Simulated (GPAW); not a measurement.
Entries from a set of simulations; values are calculated unless marked as measured.

### A Fe chain with one Au atom in line: converging a transmission

The cell holds 11 atoms: 10 Fe and 1 Au. Its edges and angles: a = 9.000 Å, b = 9.000 Å, c = 25.072 Å, α = 90.0°, β = 90.0°, γ = 90.0°. Regions: left lead, 5 atoms (5 Fe); channel, 1 atom (1 Au); right lead, 5 atoms (5 Fe). Vacuum lies along a and b. The structure is stacked along c, and the current runs across the ab planes.

```xyz
11
Lattice="9.0000 0.0000 0.0000 0.0000 9.0000 0.0000 0.0000 0.0000 25.0722" Properties=species:S:1:pos:R:3
Fe    4.5000    4.5000    1.1300
Fe    4.5000    4.5000    3.3900
Fe    4.5000    4.5000    5.6500
Fe    4.5000    4.5000    7.9100
Fe    4.5000    4.5000   10.1700
Au    4.5000    4.5000   12.5361
Fe    4.5000    4.5000   14.9022
Fe    4.5000    4.5000   17.1622
Fe    4.5000    4.5000   19.4222
Fe    4.5000    4.5000   21.6822
Fe    4.5000    4.5000   23.9422
```

```
method                                               : GPAW LCAO, PAW setups; Landauer transmission from Green's functions with principal layers (ASE), zero bias (and 1 further level or step)
program                                              : GPAW 26.7.0
settings of one run                                  : szp(dzp) basis, LDA, grid spacing 0.18 Å, smearing width 0.1 eV, energies (-2, 2, 0.05) eV, broadening 0.0001 eV, 1×1×3 SCF mesh, 17 k-points along the leads, period 6.78 Å, temperature 200 K, bias (0.1, 0.2, 0.5, 1, 1.5, 2) V, collinear spin, starting moments 3 3 3 3 3 0 3 3 3 3 3 μB
cost                                                 : 17 runs, 16 min in all on 2 threads of Arm Neoverse V2, shared host (the runs of this entry)
notes                                                : The geometry was built from estimated bond lengths and not relaxed, so the numbers describe this model structure. Spin-orbit coupling is left out, which matters for the heavy atoms here. The currents use the zero-bias T(E) throughout, which holds only while the bias is small against the distance to the nearest feature. One magnetic start was tried; another order may lie lower.
conductance at the base settings                     : 1.43 G₀
range over the broadening (1.0e-6 to 0.05 eV)        : 0.873 to 1.43 G₀
range over the width of the vacuum box (5 to 13 Å)   : 1.43 to 1.47 G₀
range over the periods in a principal layer (1 to 4) : 1.34 to 1.43 G₀
range over the energy step (0.0125 to 0.2 eV)        : 1.43 to 1.43 G₀
```

At the base settings the conductance, averaged at 200 K, is 1.43 G₀. In the broadening, 0.001 eV already gives the conductance within 3 % of the finest value tried; currents at finite bias may need more.

### Settings that the conductance of CO in line between two B chains needs

The cell holds 14 atoms: 12 B, 1 C and 1 O. Cell: a = 9.000 Å, b = 9.000 Å, c = 20.838 Å, α = 90.0°, β = 90.0°, γ = 90.0°. Regions: left lead, 6 atoms (6 B); channel, 2 atoms (1 C and 1 O); right lead, 6 atoms (6 B). Vacuum lies along a and b. The structure is stacked along c, and the current runs across the ab planes.

```
method                                                                     : GPAW LCAO, PAW setups; Landauer transmission from Green's functions with principal layers (ASE), zero bias (and 1 further level or step)
program                                                                    : GPAW 26.7.0
settings of one run                                                        : szp(dzp) basis, PBE, grid spacing 0.18 Å, smearing width 0.1 eV, energies (-3, 3, 0.075) eV, broadening 0.0001 eV, 1×1×4 SCF mesh, 18 k-points along the leads, period 6.2 Å, temperature 300 K, bias (0.1, 0.2, 0.5, 1, 1.5, 2) V
cost                                                                       : 18 runs, 13 min in all on 1 thread of Arm Neoverse V2, shared host (the runs of this entry)
notes                                                                      : The geometry was built from estimated bond lengths and not relaxed, so the numbers describe this model structure. The currents use the zero-bias T(E) throughout, which holds only while the bias is small against the distance to the nearest feature.
conductance at the base settings                                           : 1.71 G₀
range over the grid spacing (0.14 to 0.3 Å)                                : 1.71 to 1.72 G₀
range over the broadening (1.0e-6 to 0.05 eV)                              : 0.974 to 1.71 G₀
range over the energy step (0.0125 to 0.2 eV)                              : 1.71 to 1.71 G₀
range over the lead periods between scatterer and principal layer (0 to 6) : 1.61 to 1.76 G₀
```

At the base settings the conductance, averaged at 300 K, is 1.71 G₀. In the grid spacing, no value tried moves the conductance by 3 %.

[Logs are printed without paths, hosts, clocks, repeated set-up lines and the standing remarks that a program may print on its own settings, such as how far it seeks lower states.]

[Hosts, paths, dates, database ids (printed as entryN), source tags and the programs' standing remarks are cut or masked in the printed files.]
